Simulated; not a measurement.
Computed results, one entry a study.

Lattice dynamics of BiSb (model cell, started as zinc blende). It takes space group F-43m (No. 216, cubic). The conventional cell has a = 7.142 Å, b = 7.142 Å, c = 7.142 Å, α = 90.00°, β = 90.00°, γ = 90.00°. Nearest to Bi lie 4 Sb at 3.09 Å. Nearest to Sb lie 4 Bi at 3.09 Å. Farther neighbours are not listed. The calculation used DFT PBE, scalar-relativistic, plane waves, PAW, with cutoff 420 eV, 10×10×10 k-mesh, 2×2×2 q-mesh, Methfessel-Paxton occupations, smearing width 0.15 eV in one of its runs. The space group (within 0.01 Å) is F-43m. The volume per atom is 45.5 Å³, the electronic character is no gap on this mesh and the highest optical mode at the zone centre (no LO-TO term) is 115 cm⁻¹. The lowest optical zone-centre mode is 115 cm⁻¹, the lowest mode on the q mesh (acoustic modes at Γ apart) is 12.9 cm⁻¹ and the highest frequency on the path or at a solved wavevector is 116 cm⁻¹. The imaginary modes on the 2×2×2 q mesh are none. It took 2 runs, 70 s in all on 4 threads of Arm Neoverse V2, shared host (the runs of this entry). The structure is a minimum as far as tested: no mode is imaginary at the 3 irreducible wavevectors of the 2×2×2 mesh, and the softest away from the acoustic zeros lies at 13 cm⁻¹. The optical modes at Γ form one degenerate level at 115 cm⁻¹. The structure was built from a prototype and need not be the compound's stable phase. The program's warnings: eigensolver not converged and phonon interpolation lacks quadrupole term. With no gap, or one that is small against the smearing, the frequencies hang on the k mesh and the smearing, most of all near Kohn anomalies. Spin-orbit coupling is left out, which can matter for the heavy elements here. A phonon run warned that its eigensolver left some bands unconverged in a pass. The starting cell was built on a prototype and not taken from a measurement, so the phase need not exist. These are harmonic frequencies at zero temperature: anharmonic shifts, linewidths and thermal expansion are left out.

```
Bi Sb
1.0
     0.00000    3.57122    3.57122
     3.57122    0.00000    3.57122
     3.57122    3.57122    0.00000
Bi Sb
1 1
Direct
  0.00000 0.00000 0.00000
  0.25000 0.25000 0.25000
```

[Logs are printed without paths, hosts, clocks, repeated set-up lines and the standing remarks that a program may print on its own settings, such as how far it seeks lower states.]

[Hosts, paths, dates, database ids (printed as entryN), source tags and the programs' standing remarks are cut or masked in the printed files.]
